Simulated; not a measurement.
# RuIBr (1T monolayer (Janus)): G0W0 under other settings

A base run on RuIBr (1T monolayer (Janus)), then changed inputs.

Method: G0W0 on PBE, plane waves, PAW.

In doubt: GW ran without a cut-off Coulomb interaction for the vacuum (step 4), so the values of those runs are not to be relied on.

## (1) Set-up

The cell holds 3 atoms: 1 Ru, 1 Br and 1 I. Its edges and angles: a = 3.905 Å, b = 3.905 Å, c = 28.700 Å, α = 90.0°, β = 90.0°, γ = 120.0°. Vacuum lies along c.

The structure was relaxed with PBE. The runs that relaxed it are not among those shown. Spin-orbit coupling is left out unless a step names it. The default PAW set here is soft_2. Its files were made with PBE. The Coulomb interaction is cut off across the vacuum.

## (2) The base run: 3×3×1 mesh, 234 empty bands, screening to 42 eV

G0W0 replaces the xc potential by the self-energy, built once from these orbitals. Only a window of levels is corrected, while the sums run over the empty bands that the input names.

input.yaml reads:

```yaml
crystal:
  lattice:
    - [3.9048318682, 0.0, 0.0]
    - [-1.9524159341, 3.3816835953, 0.0]
    - [0.0, 0.0, 28.7]
  atoms:
    - { symbol: Ru, position: [0.0, 0.0, 0.4991747344] }
    - { symbol: Br, position: [0.3333333333, 0.6666666667, 0.547480583] }
    - { symbol: I, position: [0.6666666667, 0.3333333333, 0.452519417] }
  periodic: [true, true, false]
kpoints:
  mp_grid: { grid: [3, 3, 1] }
hamiltonian:
  xc: pbe
scf:
  occupations: { method: fixed }
gw:
  n_empty_bands: 234
  ecut_chi: 42.0
  qp_bands: [v2, c2]
  qp_kpoints: band_edges
  screening: { model: contour_deformation }
```

Started as:

```sh
$ dft run input.yaml --threads 8 --pin off --max-ram 13824MiB --backend cpu --events-out ev --progress --plain --runs-dir out
```

Numbers of over 12 decimals in the logs are rounded to 6 here.

What it wrote:

```text
Engine: dft, aarch64-unknown-linux-gnu
Pseudopotentials: kind: paw
Pseudopotential: Ru, paw, valence charge 16, recommended cutoff 420 eV (normal), Ru.paw
Pseudopotential: Br, paw, valence charge 7, recommended cutoff 420 eV (normal), Br.paw
Pseudopotential: I, paw, valence charge 17, recommended cutoff 420 eV (normal), I.paw
Functional definition: PBE
  parameter kappa = 0.804
  parameter beta = 0.066725
  exchange = pbe_x(kappa = kappa, mu = beta*pi^2/3)
  correlation = pbe_c(beta = beta)
Crystal: 3 atoms, lattice volume = 378.981 Å³
Basis set: ecut = 420 eV, 7487 PW (Γ)
Bands: 24, of which v1, the nominal top of the filled ones, is band 20 counted from 1 (19 counted from 0)
Symmetry: 6 space group operations
Space group: P3m1 (ITA 156), of the structure as read, at distance tolerance 7.2e-5 Å
k-points: 3 of 9 (time reversal used)
Non-local potential: Ru, projectors of the file, l = 0: 3, l = 1: 2, l = 2: 2, l = 3: 1
Non-local potential: Br, projectors of the file, l = 0: 2, l = 1: 2, l = 2: 2
Non-local potential: I, projectors of the file, l = 0: 2, l = 1: 2, l = 2: 2, l = 3: 2
PAW form: soft (Blöchl's): semilocal exchange-correlation on the pseudo side does not see the compensation charge
PAW one-centre angular grid: Ru, 590 points (default); XC on 64 Gauss nodes
PAW one-centre angular grid: Br, 110 points (default); XC on 64 Gauss nodes
PAW one-centre angular grid: I, 590 points (default); XC on 64 Gauss nodes
Initial density: superposition of atomic densities (neutral atoms: chi_scale 0, normalization atom), corrected by the library's trained network
Initial wavefunctions: pseudopotential atomic-orbital guess
Functional: x = pbe(κ = 0.804, μ = 0.219515), c = pbe(β = 0.066725)
SCF iter   1: F=—  HF=-16174.870884 eV  |F-HF|=—  |Δ(HF+E_count)|=         —  Δρ=1.98e-3  dr2=8.55e-3  ethr=1.77e-3  ⟨swp⟩=7.7  Hψ=443  notcnv=0  defer=6
preconditioner: auto → Resta (q_TF=auto, 1.876 Å⁻¹)  ε∞=2.2  [insulator: Δε(μ)=1.362 eV  Ē_g=8.305 eV  n_scr=34 (ndim 8)  ℏωp=8.9 eV  f_vac=0.772  ε∞_Penn≈2.2  vacuum switching on, ρ_ref=5.0e-3 e/Å³]
SCF iter   2: F=—  HF=-16174.871081 eV  |F-HF|=—  |Δ(HF+E_count)|=   1.98e-4  Δρ=6.65e-4  dr2=1.92e-3  ethr=2.14e-5  ⟨swp⟩=5.0  Hψ=214  notcnv=0  defer=6
SCF iter   3: F=—  HF=-16174.871680 eV  |F-HF|=—  |Δ(HF+E_count)|=   5.99e-4  Δρ=4.43e-4  dr2=1.21e-3  ethr=4.79e-6  ⟨swp⟩=3.3  Hψ=128  notcnv=0  defer=6
SCF iter   4: F=—  HF=-16174.871727 eV  |F-HF|=—  |Δ(HF+E_count)|=   4.71e-5  Δρ=1.49e-4  dr2=6.50e-5  ethr=3.02e-6  ⟨swp⟩=2.3  Hψ=103  notcnv=0  defer=6
SCF iter   5: F=—  HF=-16174.871837 eV  |F-HF|=—  |Δ(HF+E_count)|=   1.09e-4  Δρ=5.57e-5  dr2=5.39e-5  ethr=1.62e-7  ⟨swp⟩=3.0  Hψ=148  notcnv=0  defer=6
SCF iter   6: F=—  HF=-16174.871835 eV  |F-HF|=—  |Δ(HF+E_count)|=   1.61e-6  Δρ=2.85e-5  dr2=3.80e-6  ethr=1.35e-7  ⟨swp⟩=2.3  Hψ=90  notcnv=0  defer=6
SCF iter   7: F=—  HF=-16174.871838 eV  |F-HF|=—  |Δ(HF+E_count)|=   2.65e-6  Δρ=1.17e-5  dr2=3.35e-7  ethr=9.51e-9  ⟨swp⟩=3.3  Hψ=124  notcnv=0  defer=6
SCF iter   8: F=-16174.871839 eV  HF=-16174.871839 eV  |F-HF|=2.12e-8  |Δ(HF+E_count)|=   1.35e-6  Δρ=3.32e-6  dr2=5.03e-8  ethr=2.50e-10  ⟨swp⟩=17.7  Hψ=407  notcnv=0
SCF 1 converged in 8 iterations: F = -16174.871839 eV  dr2 = 5.03e-8
[...]
NSCF: frozen V_eff on 3 k-points
G₀W₀ screening: q 1/3
[... further progress lines ...]
NSCF: frozen V_eff on 1 k-points
SCF converged after 8 iterations
Free energy (F): -16174.871839 eV
Harris-Foulkes:  -16174.871839 eV  (|F-HF|=2.12e-8)
Internal energy: -16174.871839 eV  (E = F + TS)
E sigma→0 (E₀):  -16174.871839 eV
Fermi energy:    -4.841818 eV
--- Per-component energies (eV) ---
  E_band       = -1152.727536
  E_kinetic    = 838.741979
  E_local      = -68523.143244  (includes V_loc(G=0)·N_el)
  E_nonlocal   = 326.687028
  E_hartree    = 33663.756405
  E_xc         = -581.553855
  E_vxc        = -469.452766  (∫ρ·V_xc dr)
  E_paw        = -10526.073886  (= ΣΔE_a)
  E_vpaw       = -653.084056  (= ΣTr[D̂ρ^β])
  E_aug_tail   = -0.000180  (compensation charges beyond the density's cutoff)
  E_ewald      = 28626.713913
  E_smearing   = -0.000000  (= −TS)
  E_closure    = -0.000000  (closes the sum)
  Σ components = -16174.871839   (vs F -16174.871839, Δ=0.00e0)
--- Band table (eV) ---
  k-point 0: bands = [... 16 lower, -6.7217, -5.8018, -5.8018, -4.9163, -2.6193, -2.6193, -1.3032, -0.4282]
  k-point 1: bands = [... 16 lower, -7.2696, -5.6538, -5.1129, -4.8418, -3.3438, -2.9216, -0.2837, 0.5951]
  k-point 2: bands = [... 16 lower, -8.2372, -5.4987, -4.9411, -4.8989, -3.4753, -3.1635, 0.9384, 1.4787]
--- G₀W₀: contour deformation, 7 samples at zero and on the imaginary axis and 1 off it, 9 q-points, 234 empty bands' worth ---
  eigenvalues of the whole cell's RPA ε∞ on this k-mesh (on a slab, of 1 + 4πα/V) = 1.1595, 2.9246, 2.9246; static W/v taken at q = 0 is 0.527745
  gw.qp_kpoints: band_edges: 3 of 3 stored k-points solved, in 1 pass; an edge of the gap read off the rows below is read off those points alone
  `?` marks the rows in doubt; gw_qp.tsv's column doubts and the gw_qp event give each row's grounds
    ik  band        ε_KS         Σx   Σc(E_QP)       V_xc       Z   E_QP_lin       E_QP  E_QP is
     0    19     -5.8018   -25.5568     3.9284   -21.8258  0.6081    -5.6089    -5.6044  root
     0    20     -4.9163   -24.8920     3.7508   -21.2565  0.6597    -4.8018    -4.8009  root
     0    21     -2.6193   -16.8756    -3.6420   -21.5159  0.6688    -1.4783    -1.6210  root ?
     0    22     -2.6193   -16.8756    -3.6420   -21.5159  0.6688    -1.4783    -1.6210  root ?
     1    19     -5.1129   -26.7123     4.1788   -22.7064  0.6492    -4.9420    -4.9400  root
     1    20     -4.8418   -26.5885     4.0381   -22.7200  0.6593    -4.6739    -4.6722  root
     1    21     -3.3438   -16.2762    -3.8103   -21.1415  0.6874    -2.1656    -2.2889  root ?
     1    22     -2.9216   -16.4459    -3.9779   -21.4715  0.6742    -1.7328    -1.8741  root ?
     2    19     -4.9411   -26.3712     3.9355   -22.5971  0.6593    -4.7813    -4.7797  root
     2    20     -4.8989   -26.4497     4.1222   -22.4699  0.6600    -4.7578    -4.7565  root
     2    21     -3.4753   -16.1624    -3.8301   -21.0574  0.6873    -2.2902    -2.4104  root ?
     2    22     -3.1635   -16.3463    -4.3357   -21.7707  0.6772    -1.9232    -2.0748  root ?
```

Elapsed: 15 s, on 8 threads of Arm Neoverse V1, shared host; peak memory 1.8 GiB.

The column dr2 measures how far the density is from self-consistency, as an energy; F and HF (Harris–Foulkes) agree once it is small.

Numbers from this step:

| Property | Result |
| --- | --- |
| bands summed | 254 |
| plane waves in the screening matrix | 223 |
| q-points in the mesh | 9 |
| G0W0 gap on the mesh | 2.262 eV |
| k of the valence top | 0, 0.3333, 0 |
| k of the conduction bottom | 0.3333, 0.3333, 0 |
| starting gap on the mesh | 1.367 eV |
| Z at the valence top | 0.6593 |
| Z at the conduction bottom | 0.6873 |
| least direct G0W0 gap on the computed points | 2.346 eV |

The gap on the mesh goes from 1.37 eV to 2.26 eV, a correction of +0.90 eV. The program marks an edge row as in doubt. Between the two edge states, bare exchange in place of the xc potential would open the gap by 8.76 eV, and correlation takes back 7.87 eV.

## (3) Variant: taller cell

The cell differs from the one that the last finished run ended in (c 28.700 → 40.700 Å).

input.yaml reads:

```yaml
crystal:
  lattice:
    - [3.9048318682, 0.0, 0.0]
    - [-1.9524159341, 3.3816835953, 0.0]
    - [0.0, 0.0, 40.7]
  atoms:
    - { symbol: Ru, position: [0.0, 0.0, 0.499418056] }
    - { symbol: Br, position: [0.3333333333, 0.6666666667, 0.5334813939] }
    - { symbol: I, position: [0.6666666667, 0.3333333333, 0.4665186061] }
  periodic: [true, true, false]
kpoints:
  mp_grid: { grid: [3, 3, 1] }
hamiltonian:
  xc: pbe
scf:
  occupations: { method: fixed }
gw:
  n_empty_bands: 332
  ecut_chi: 42.0
  qp_bands: [v2, c2]
  qp_kpoints: band_edges
  screening: { model: contour_deformation }
```

What it wrote:

```text
[...]
Crystal: 3 atoms, lattice volume = 537.440 Å³
Basis set: ecut = 420 eV, 10625 PW (Γ)
Bands: 24, of which v1, the nominal top of the filled ones, is band 20 counted from 1 (19 counted from 0)
Symmetry: 6 space group operations
[...]
k-points: 3 of 9 (time reversal used)
[...]
SCF iter   1: F=—  HF=-16174.869166 eV  |F-HF|=—  |Δ(HF+E_count)|=         —  Δρ=1.68e-3  dr2=9.11e-3  ethr=1.77e-3  ⟨swp⟩=7.3  Hψ=407  notcnv=0  defer=6
[...]
SCF iter   9: F=-16174.871907 eV  HF=-16174.871907 eV  |F-HF|=6.19e-9  |Δ(HF+E_count)|=   1.43e-7  Δρ=1.73e-6  dr2=2.95e-8  ethr=2.50e-10  ⟨swp⟩=23.0  Hψ=413  notcnv=0
SCF 1 converged in 9 iterations: F = -16174.871907 eV  dr2 = 2.95e-8
[...]
NSCF: frozen V_eff on 3 k-points
G₀W₀ screening: q 1/3
[... further progress lines ...]
[...]
SCF converged after 9 iterations
Free energy (F): -16174.871907 eV
[...]
Internal energy: -16174.871907 eV  (E = F + TS)
E sigma→0 (E₀):  -16174.871907 eV
Fermi energy:    -4.841955 eV
[...]
--- Band table (eV) ---
  k-point 0: bands = [... 16 lower, -6.7217, -5.8020, -5.8020, -4.9164, -2.6193, -2.6193, -1.3035, -0.4721]
  k-point 1: bands = [... 16 lower, -7.2696, -5.6539, -5.1131, -4.8420, -3.3439, -2.9217, -0.2835, 0.5906]
  k-point 2: bands = [... 16 lower, -8.2372, -5.4989, -4.9413, -4.8990, -3.4754, -3.1636, 0.9385, 1.4789]
[...]
0    19     -5.8020   -25.5570     3.9257   -21.8259  0.6081    -5.6117    -5.6074  root
     0    20     -4.9164   -24.8921     3.7484   -21.2566  0.6597    -4.8044    -4.8035  root
     0    21     -2.6193   -16.8756    -3.6435   -21.5159  0.6688    -1.4806    -1.6226  root ?
     0    22     -2.6193   -16.8756    -3.6435   -21.5159  0.6688    -1.4806    -1.6226  root ?
     1    19     -5.1131   -26.7124     4.1746   -22.7065  0.6492    -4.9463    -4.9444  root
     1    20     -4.8420   -26.5886     4.0355   -22.7201  0.6593    -4.6766    -4.6750  root
     1    21     -3.3439   -16.2765    -3.8121   -21.1416  0.6874    -2.1685    -2.2909  root ?
     1    22     -2.9217   -16.4460    -3.9794   -21.4715  0.6742    -1.7350    -1.8757  root ?
     2    19     -4.9413   -26.3713     3.9310   -22.5972  0.6594    -4.7858    -4.7843  root
     2    20     -4.8990   -26.4498     4.1184   -22.4699  0.6601    -4.7617    -4.7605  root
     2    21     -3.4754   -16.1626    -3.8315   -21.0575  0.6873    -2.2924    -2.4120  root ?
     2    22     -3.1636   -16.3464    -4.3374   -21.7707  0.6772    -1.9260    -2.0767  root ?
```

Wall time 35 s (8 threads); peak memory 3.3 GiB; 3.9 min of CPU time.

The G0W0 gap on the mesh is 2.263 eV.

Against the base:

```tsv
setting	base	variant
empty bands	234	332
cell height (Å)	28.7	40.7
```

```tsv
quantity	variant	base
starting gap on the mesh	1.367	1.367
G0W0 gap on the mesh	2.263	2.262
least direct G0W0 gap on the computed points	2.349	2.346
Z at the valence top	0.659	0.659
Z at the conduction bottom	0.687	0.687
```

## (4) Variant: repeated sheets, Coulomb interaction not cut

The cell differs from the one that the last finished run ended in (c 40.700 → 18.800 Å).

input.yaml reads:

```yaml
crystal:
  lattice:
    - [3.9048318682, 0.0, 0.0]
    - [-1.9524159341, 3.3816835953, 0.0]
    - [0.0, 0.0, 18.8]
  atoms:
    - { symbol: Ru, position: [0.0, 0.0, 0.4987401531] }
    - { symbol: Br, position: [0.3333333333, 0.6666666667, 0.572483656] }
    - { symbol: I, position: [0.6666666667, 0.3333333333, 0.427516344] }
  periodic: [true, true, true]
kpoints:
  mp_grid: { grid: [3, 3, 1] }
hamiltonian:
  xc: pbe
scf:
  occupations: { method: fixed }
gw:
  n_empty_bands: 153
  ecut_chi: 42.0
  qp_bands: [v2, c2]
  qp_kpoints: band_edges
  screening: { model: contour_deformation }
```

What it wrote:

```text
[...]
Crystal: 3 atoms, lattice volume = 248.252 Å³
Basis set: ecut = 420 eV, 4911 PW (Γ)
Bands: 24, of which v1, the nominal top of the filled ones, is band 20 counted from 1 (19 counted from 0)
Symmetry: 6 space group operations
[...]
k-points: 3 of 9 (time reversal used)
[...]
SCF iter   1: F=—  HF=-16174.875504 eV  |F-HF|=—  |Δ(HF+E_count)|=         —  Δρ=2.41e-3  dr2=1.80e-2  ethr=1.77e-3  ⟨swp⟩=6.3  Hψ=348  notcnv=0  defer=5
[...]
SCF iter   8: F=-16174.873740 eV  HF=-16174.873740 eV  |F-HF|=2.37e-8  |Δ(HF+E_count)|=   6.89e-7  Δρ=1.67e-6  dr2=4.64e-9  ethr=2.50e-10  ⟨swp⟩=12.3  Hψ=382  notcnv=0
SCF 1 converged in 8 iterations: F = -16174.873740 eV  dr2 = 4.64e-9
[...]
G₀W₀ screening: q 1/3
[... further progress lines ...]
[...]
SCF converged after 8 iterations
Free energy (F): -16174.873740 eV
[...]
Internal energy: -16174.873740 eV  (E = F + TS)
E sigma→0 (E₀):  -16174.873740 eV
Fermi energy:    -0.392189 eV
[...]
--- Band table (eV) ---
  k-point 0: bands = [... 16 lower, -2.2737, -1.3518, -1.3518, -0.4650, 1.8319, 1.8319, 3.2004, 4.1002]
  k-point 1: bands = [... 16 lower, -2.8208, -1.2032, -0.6633, -0.3922, 1.1072, 1.5290, 4.1908, 5.1146]
  k-point 2: bands = [... 16 lower, -3.7809, -1.0488, -0.4927, -0.4479, 0.9772, 1.2849, 5.4061, 5.9544]
[...]
0    19     -1.3518   -25.5836     4.0350   -21.8256  0.6075    -1.0831    -1.0748  root
     0    20     -0.4650   -24.9618     3.8746   -21.2578  0.6592    -0.2963    -0.2945  root
     0    21      1.8319   -16.8075    -3.6873   -21.5143  0.6684     3.0000     2.8514  root ?
     0    22      1.8319   -16.8075    -3.6873   -21.5143  0.6684     3.0000     2.8514  root ?
     1    19     -0.6633   -26.7337     4.2876   -22.7069  0.6488    -0.4068    -0.4025  root
     1    20     -0.3922   -26.6190     4.1491   -22.7206  0.6588    -0.1450    -0.1415  root
     1    21      1.1072   -16.2422    -3.8395   -21.1501  0.6868     2.2995     2.1756  root ?
     1    22      1.5290   -16.3912    -4.0146   -21.4708  0.6738     2.7382     2.5940  root ?
     2    19     -0.4927   -26.3919     4.0435   -22.5972  0.6589    -0.2474    -0.2438  root
     2    20     -0.4479   -26.4789     4.2335   -22.4707  0.6596    -0.2256    -0.2227  root
     2    21      0.9772   -16.1368    -3.8563   -21.0701  0.6868     2.1741     2.0542  root ?
     2    22      1.2849   -16.3000    -4.3607   -21.7617  0.6768     2.5378     2.3858  root ?
```

It took 5.9 s on 8 threads; peak memory 0.98 GiB.

Against the base:

```tsv
setting	base	variant
empty bands	234	153
cell height (Å)	28.7	18.8
Coulomb cut-off	across the vacuum	none
```

```tsv
quantity	variant	base
starting gap on the mesh	1.369	1.367
G0W0 gap on the mesh	2.196	2.262
least direct G0W0 gap on the computed points	2.277	2.346
Z at the valence top	0.659	0.659
Z at the conduction bottom	0.687	0.687
```

## (5) Summary of results

| Property | Result |
| --- | --- |
| base | 2.26 eV, 15 s |
| taller cell | 2.26 eV, 35 s |
| repeated sheets, Coulomb interaction not cut | 2.20 eV, 5.9 s |

In words: Taller cell: the gap moves by +0.001 eV and the time by a factor of 2.3. The variant differs from the base in empty bands and cell height together, so the change can't be laid to one of them. Repeated sheets, Coulomb interaction not cut: the gap moves by −0.07 eV and the time by a factor of 0.39; such settings are too crude to quote. The variant differs from the base in empty bands, cell height and Coulomb cut-off together, so the change can't be laid to one of them. All runs here use a coarse mesh and modest cutoffs; they test settings and are not final values. Mesh or cutoff lie under what a gap needs, so these runs test behaviour and cost; their gaps are not to be quoted. The mesh in the plane is coarse for a sheet; gap and any exciton binding can still move on denser ones. The runs have no spin polarisation. For a closed low-spin shell that is the natural state; where a d or f shell is open it is a constraint, and the gap is then not the crystal's own. With d states at the gap, one-shot GW leans hard on its start. The many-body steps are scalar-relativistic: spin-orbit coupling is not in them. The program marks a band-edge row as in doubt, so the gap is less sure than its digits.

[Paths, hosts, dates, memory and timing lines, banners, echoed tables and standing remarks are left out of the program output.]

[Logs are printed without paths, hosts, clocks, repeated set-up lines and the standing remarks that a program may print on its own settings, such as how far it seeks lower states.]

[Runs of the session that timed out or met a known fault of the program may be left out.]

[Cells called generated may have been cut or substituted from an entry of the Crystallography Open Database or the Materials Project.]

[Hosts, paths, dates, database ids (printed as entryN), source tags and the programs' standing remarks are cut or masked in the printed files.]
